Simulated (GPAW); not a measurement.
# Ballistic transport through a carbon nanotube (5, 5); one C replaced by O, cheap and dear, part 2 of 2

Aim: T(E), conductance and thermopower of a carbon nanotube (5, 5); one C replaced by O, and what cheaper settings cost in accuracy.

GPAW 26.7.0; GPAW LCAO, PAW setups; Landauer transmission from Green's functions with principal layers (ASE), zero bias.

So far, transmission at the Fermi level (one spin): step 2 (GPAW, szp, PBE, GPAW) 1.15; step 3 (basis sz(dzp), PBE, GPAW) 1.07; step 4 (LDA) 1.14.

### Step 7. Potential alignment off

Without the shift, lead and junction are matched by their Fermi levels alone.

This step: GPAW LCAO, PAW setups; Landauer transmission from Green's functions with principal layers (ASE), zero bias (GPAW 26.7.0).

File run.py:

```python
import json
import numpy as np
from ase import Atoms
from ase.transport.calculators import TransportCalculator
from gpaw import GPAW, FermiDirac
from gpaw.lcao.tools import get_lcao_hamiltonian
from scipy.linalg import eigh

# The junction with lead layers at both ends, along the third cell vector
device = Atoms(
    ['C', 'C', 'C', 'C', 'C', 'C', 'C', 'C', 'C', 'C', 'C', 'C', 'C', 'C', 'C', 'C', 'C', 'C', 'C', 'C', 'C', 'C', 'C', 'C', 'C', 'C', 'C', 'C', 'C', 'C', 'C', 'C', 'C', 'C', 'C', 'C', 'C', 'C', 'C', 'C', 'C', 'C', 'C', 'C', 'C', 'C', 'C', 'C', 'C', 'C', 'C', 'C', 'C', 'C', 'C', 'C', 'C', 'C', 'C', 'C', 'C', 'C', 'C', 'C', 'C', 'C', 'C', 'C', 'C', 'C', 'C', 'C', 'C', 'C', 'C', 'C', 'C', 'C', 'C', 'C', 'C', 'C', 'C', 'C', 'C', 'C', 'C', 'C', 'C', 'C', 'C', 'C', 'C', 'C', 'C', 'C', 'C', 'C', 'C', 'C', 'C', 'C', 'C', 'C', 'C', 'C', 'C', 'C', 'C', 'C', 'C', 'C', 'C', 'C', 'C', 'C', 'C', 'C', 'C', 'C', 'C', 'C', 'C', 'C', 'C', 'C', 'C', 'C', 'C', 'O', 'C', 'C', 'C', 'C', 'C', 'C', 'C', 'C', 'C', 'C', 'C', 'C', 'C', 'C', 'C', 'C', 'C', 'C', 'C', 'C', 'C', 'C', 'C', 'C', 'C', 'C', 'C', 'C', 'C', 'C', 'C', 'C', 'C', 'C', 'C', 'C', 'C', 'C', 'C', 'C', 'C', 'C', 'C', 'C', 'C', 'C', 'C', 'C', 'C', 'C', 'C', 'C', 'C', 'C', 'C', 'C', 'C', 'C', 'C', 'C', 'C', 'C', 'C', 'C', 'C', 'C', 'C', 'C', 'C', 'C', 'C', 'C', 'C', 'C', 'C', 'C', 'C', 'C', 'C', 'C', 'C', 'C', 'C', 'C', 'C', 'C', 'C', 'C', 'C', 'C', 'C', 'C', 'C', 'C', 'C', 'C', 'C', 'C', 'C', 'C', 'C', 'C', 'C', 'C', 'C', 'C', 'C', 'C', 'C', 'C'],
    positions=[
        [4.07408, 8.09482, 0.61488],
        [4.64743, 9.38259, 0.61488],
        [4.64743, 5.39741, 0.61488],
        [5.69500, 4.45417, 0.61488],
        [7.03565, 10.76143, 0.61488],
        [8.43757, 10.61408, 0.61488],
        [8.43757, 4.16592, 0.61488],
        [9.65835, 4.87074, 0.61488],
        [10.48692, 8.76884, 0.61488],
        [10.78000, 7.39000, 0.61488],
        [4.00000, 7.39000, 1.84463],
        [4.29308, 6.01116, 1.84463],
        [5.12165, 9.90926, 1.84463],
        [6.34243, 10.61408, 1.84463],
        [6.34243, 4.16592, 1.84463],
        [7.74435, 4.01857, 1.84463],
        [9.08500, 10.32583, 1.84463],
        [10.13257, 9.38259, 1.84463],
        [10.13257, 5.39741, 1.84463],
        [10.70592, 6.68518, 1.84463],
        [4.07408, 8.09482, 3.07439],
        [4.64743, 9.38259, 3.07439],
        [4.64743, 5.39741, 3.07439],
        [5.69500, 4.45417, 3.07439],
        [7.03565, 10.76143, 3.07439],
        [8.43757, 10.61408, 3.07439],
        [8.43757, 4.16592, 3.07439],
        [9.65835, 4.87074, 3.07439],
        [10.48692, 8.76884, 3.07439],
        [10.78000, 7.39000, 3.07439],
[... 204 atom lines left out ...]
        [6.34243, 4.16592, 28.89927],
        [7.74435, 4.01857, 28.89927],
        [9.08500, 10.32583, 28.89927],
        [10.13257, 9.38259, 28.89927],
        [10.13257, 5.39741, 28.89927],
        [10.70592, 6.68518, 28.89927]],
    cell=[[14.78, 0.0, 0.0], [0.0, 14.78, 0.0], [0.0, 0.0, 29.51415]],
    pbc=True)

# One principal layer of the lead: the first 60 atoms of the device
lead = Atoms(
    ['C', 'C', 'C', 'C', 'C', 'C', 'C', 'C', 'C', 'C', 'C', 'C', 'C', 'C', 'C', 'C', 'C', 'C', 'C', 'C', 'C', 'C', 'C', 'C', 'C', 'C', 'C', 'C', 'C', 'C', 'C', 'C', 'C', 'C', 'C', 'C', 'C', 'C', 'C', 'C', 'C', 'C', 'C', 'C', 'C', 'C', 'C', 'C', 'C', 'C', 'C', 'C', 'C', 'C', 'C', 'C', 'C', 'C', 'C', 'C'],
    positions=[
        [4.07408, 8.09482, 0.61488],
        [4.64743, 9.38259, 0.61488],
        [4.64743, 5.39741, 0.61488],
        [5.69500, 4.45417, 0.61488],
        [7.03565, 10.76143, 0.61488],
        [8.43757, 10.61408, 0.61488],
        [8.43757, 4.16592, 0.61488],
        [9.65835, 4.87074, 0.61488],
        [10.48692, 8.76884, 0.61488],
        [10.78000, 7.39000, 0.61488],
        [4.00000, 7.39000, 1.84463],
        [4.29308, 6.01116, 1.84463],
        [5.12165, 9.90926, 1.84463],
        [6.34243, 10.61408, 1.84463],
        [6.34243, 4.16592, 1.84463],
        [7.74435, 4.01857, 1.84463],
        [9.08500, 10.32583, 1.84463],
        [10.13257, 9.38259, 1.84463],
        [10.13257, 5.39741, 1.84463],
        [10.70592, 6.68518, 1.84463],
        [4.07408, 8.09482, 3.07439],
        [4.64743, 9.38259, 3.07439],
        [4.64743, 5.39741, 3.07439],
        [5.69500, 4.45417, 3.07439],
        [7.03565, 10.76143, 3.07439],
        [8.43757, 10.61408, 3.07439],
        [8.43757, 4.16592, 3.07439],
        [9.65835, 4.87074, 3.07439],
        [10.48692, 8.76884, 3.07439],
        [10.78000, 7.39000, 3.07439],
        [4.00000, 7.39000, 4.30415],
        [4.29308, 6.01116, 4.30415],
        [5.12165, 9.90926, 4.30415],
        [6.34243, 10.61408, 4.30415],
        [6.34243, 4.16592, 4.30415],
        [7.74435, 4.01857, 4.30415],
        [9.08500, 10.32583, 4.30415],
        [10.13257, 9.38259, 4.30415],
        [10.13257, 5.39741, 4.30415],
        [10.70592, 6.68518, 4.30415],
        [4.07408, 8.09482, 5.53390],
        [4.64743, 9.38259, 5.53390],
        [4.64743, 5.39741, 5.53390],
        [5.69500, 4.45417, 5.53390],
        [7.03565, 10.76143, 5.53390],
        [8.43757, 10.61408, 5.53390],
        [8.43757, 4.16592, 5.53390],
        [9.65835, 4.87074, 5.53390],
        [10.48692, 8.76884, 5.53390],
        [10.78000, 7.39000, 5.53390],
        [4.00000, 7.39000, 6.76366],
        [4.29308, 6.01116, 6.76366],
        [5.12165, 9.90926, 6.76366],
        [6.34243, 10.61408, 6.76366],
        [6.34243, 4.16592, 6.76366],
        [7.74435, 4.01857, 6.76366],
        [9.08500, 10.32583, 6.76366],
        [10.13257, 9.38259, 6.76366],
        [10.13257, 5.39741, 6.76366],
        [10.70592, 6.68518, 6.76366]],
    cell=[[14.78, 0.0, 0.0], [0.0, 14.78, 0.0], [0.0, 0.0, 7.37854]],
    pbc=True)

settings = dict(mode='lcao', basis='szp(dzp)', xc='PBE', h=0.18,
                occupations=FermiDirac(0.1), maxiter=250,
                mixer=dict(beta=0.1, nmaxold=8, weight=100.0),
                convergence=dict(density=0.0001))
energies = np.arange(-2, 2 + 1e-9, 0.05)
eta = 0.0001
n1, n2 = 1, 1
# k and -k transmit alike, so half of the mesh across the current serves
mesh = [(i, j) for i in range(n1) for j in range(n2) if (i, j) <= (-i % n1, -j % n2)]
weights = np.array([1 if (i, j) == (-i % n1, -j % n2) else 2 for i, j in mesh]) / (n1 * n2)

# [... helper functions left out ...]
fermi_lead = ground_state(lead, (1, 1, 15), 'lead.txt')
fermi_device = ground_state(device, (1, 1, 3), 'device.txt')
# [... loop over the mesh left out, but for ...]
        # Lead and device are aligned by their Fermi levels alone
        shift = 0.0
# [...]
kT = 8.617333e-5 * 77
bias = [0.1, 0.2, 0.5, 1.0, 1.5, 2.0]
# [... integrals and printing left out ...]
```

On the command line:

```console
$ OMP_NUM_THREADS=1 OPENBLAS_NUM_THREADS=1 python run.py
```

The program printed:

```text
basis functions: device 2160, principal layer 540
Fermi level: lead -2.5892 eV, device -2.4994 eV; lead shifted by 0.0000 eV
largest coupling past the next layer 3.34e-15 eV, largest misfit of the first layer 0.057 eV
  E-E_F (eV)   T (one spin)  [channel counts left out]
    -2.000    4.4669e+00
    -1.950    4.4472e+00
    -1.900    4.2662e+00
    -1.850    5.0176e+00
    -1.800    4.8416e+00
    -1.750    4.6832e+00
    -1.700    4.4746e+00
    -1.650    4.1723e+00
    -1.600    3.7509e+00
    -1.550    3.2167e+00
    -1.500    2.6293e+00
    -1.450    2.0929e+00
    -1.400    1.9615e+00
    -1.350    1.9509e+00
    -1.300    1.9422e+00
    -1.250    1.9345e+00
[...]
1.650    7.9521e+00
     1.700    7.9641e+00
     1.750    7.9808e+00
     1.800    7.9818e+00
     1.850    7.9780e+00
     1.900    7.9685e+00
     1.950    7.9525e+00
     2.000    7.9289e+00
conductance at 77 K: 1.2072 G0 a cell; thermopower -2.57 uV/K
current from the zero-bias T(E) at 0.1 V: 9.1838 uA
current from the zero-bias T(E) at 0.2 V: 18.193 uA
current from the zero-bias T(E) at 0.5 V: 46.695 uA
current from the zero-bias T(E) at 1.0 V: 103.35 uA
current from the zero-bias T(E) at 1.5 V: 169.85 uA
current from the zero-bias T(E) at 2.0 V: 233.4 uA
```

The job ended after 66 min (1 thread of Arm Neoverse V2, shared host; peak memory 5.7 GiB).

This step gave:

| Item | Value |
| --- | --- |
| conductance | 1.207 G₀ |
| thermopower | -2.570 μV/K |
| largest coupling past the next principal layer | 3.34e-15 eV |
| largest misfit of the first principal layer | 0.05726 eV |
| shift that aligns the lead | 0 eV |
| transmission at the Fermi level (one spin) | 1.220 |

One spin. Transmission, zone mean against energy, zero at the Fermi level:

energy (eV), transmission, zone mean and a bar from the least value:
```
    -2.00       4.47 ###############
    -1.90       4.27 ##############
    -1.85       5.02 #################
    -1.80       4.84 #################
    -1.70       4.47 ###############
    -1.55       3.22 ##########
    -1.45       2.09 #####
    -1.35       1.95 ####
    -1.25       1.93 ####
    -1.15       1.92 ####
    -1.05       1.90 ####
    -0.90       1.84 ####
    -0.80       1.79 ###
    -0.70       1.71 ###
    -0.60       1.61 ###
    -0.50       1.48 ##
    -0.40       1.31 #
    -0.25       1.06 
    -0.15       1.00 
    -0.05       1.07 
     0.00       1.22 #
     0.05       1.23 #
     0.15       1.40 ##
     0.25       1.54 ##
     0.40       1.69 ###
     0.50       1.76 ###
     0.60       1.80 ###
     0.70       1.83 ####
     0.80       1.80 ###
     0.90       1.53 ##
     1.05       1.06 
     1.15       1.70 ###
     1.25       4.69 ################
     1.35       7.25 ###########################
     1.40       7.59 ############################
     1.45       6.24 #######################
     1.55       7.90 ##############################
     1.70       7.96 ##############################
     1.80       7.98 ##############################
     1.90       7.97 ##############################
     2.00       7.93 ##############################
```

Not self-consistent under bias; the bias window is split evenly. Current through one cell, from the zero-bias transmission against bias:

```tsv
bias (V)	current through one cell, from the zero-bias transmission (μA)
0.100	9.18
0.200	18.2
0.500	46.7
1.000	103
1.500	170
2.000	233
```

Transmission of the three most open eigenchannels against energy, zero at the Fermi level:

```tsv
energy (eV)	channel 1	channel 2	channel 3
-2.00	0.999	0.998	0.940
-1.90	0.999	0.950	0.946
-1.80	0.999	0.961	0.922
-1.70	0.999	0.965	0.833
-1.55	0.999	0.983	0.441
-1.45	0.999	0.978	0.0422
-1.35	0.998	0.952	6.0e-10
-1.25	0.998	0.936	3.3e-11
-1.15	0.998	0.921	5.2e-12
-1.05	0.998	0.900	1.4e-12
-0.90	0.998	0.846	0
-0.80	0.998	0.791	0
-0.70	0.998	0.715	0
-0.60	0.998	0.613	0
-0.50	0.998	0.478	0
-0.40	0.998	0.311	0
-0.25	0.998	0.0616	0
-0.15	0.998	2.5e-4	2.3e-10
-0.05	0.998	0.0755	0
0.00	0.988	0.232	0
0.05	0.998	0.235	0
0.15	0.998	0.403	0
0.25	0.997	0.543	0
0.40	0.995	0.693	0
0.50	0.993	0.763	0
0.60	0.988	0.814	1.4e-12
0.70	0.977	0.849	5.6e-12
0.80	0.946	0.855	4.1e-11
0.90	0.835	0.692	1.4e-9
1.05	0.974	0.0813	2.7e-7
1.15	0.997	0.703	2.4e-5
1.25	0.998	0.987	0.980
1.35	0.999	0.982	0.975
1.45	0.995	0.989	0.981
1.55	0.999	0.997	0.997
1.70	0.999	0.998	0.998
1.80	0.999	0.998	0.998
1.90	0.999	0.998	0.998
2.00	0.999	0.998	0.998
```

The conductance, 1.21 G₀, lies 5.0 % above that of the szp run.

### Step 8. Results

| Quantity | Value |
| --- | --- |
| conductance | 1.15 G₀ |
| transmission at the Fermi level, mean of the spins | 1.15 |
| thermopower | -2.62 μV/K |

**Reading.** In the szp basis the junction conducts 1.15 G₀ at 77 K, with T = 1.15 a spin at the Fermi level; the sz basis reaches that conductance within 10 %. At the Fermi level two eigenchannels carry the current (1.00 and 0.15). Measured against the first run (szp), the nearest curve is that of szp-LDA (r.m.s. 0.13) and the farthest that of sz (1.2). Over the compared runs wall time goes from 529 s (sz) to 3972 s (szp), on a shared host. The geometry was built from estimated bond lengths and not relaxed, so the numbers describe this model structure. The currents use the zero-bias T(E) throughout, which holds only while the bias is small against the distance to the nearest feature. The energy step is wider than the thermal energy, so the conductance and thermopower rest on interpolation of T(E).

[Logs are printed without paths, hosts, clocks, repeated set-up lines and the standing remarks that a program may print on its own settings, such as how far it seeks lower states.]

[Hosts, paths, dates, database ids (printed as entryN), source tags and the programs' standing remarks are cut or masked in the printed files.]
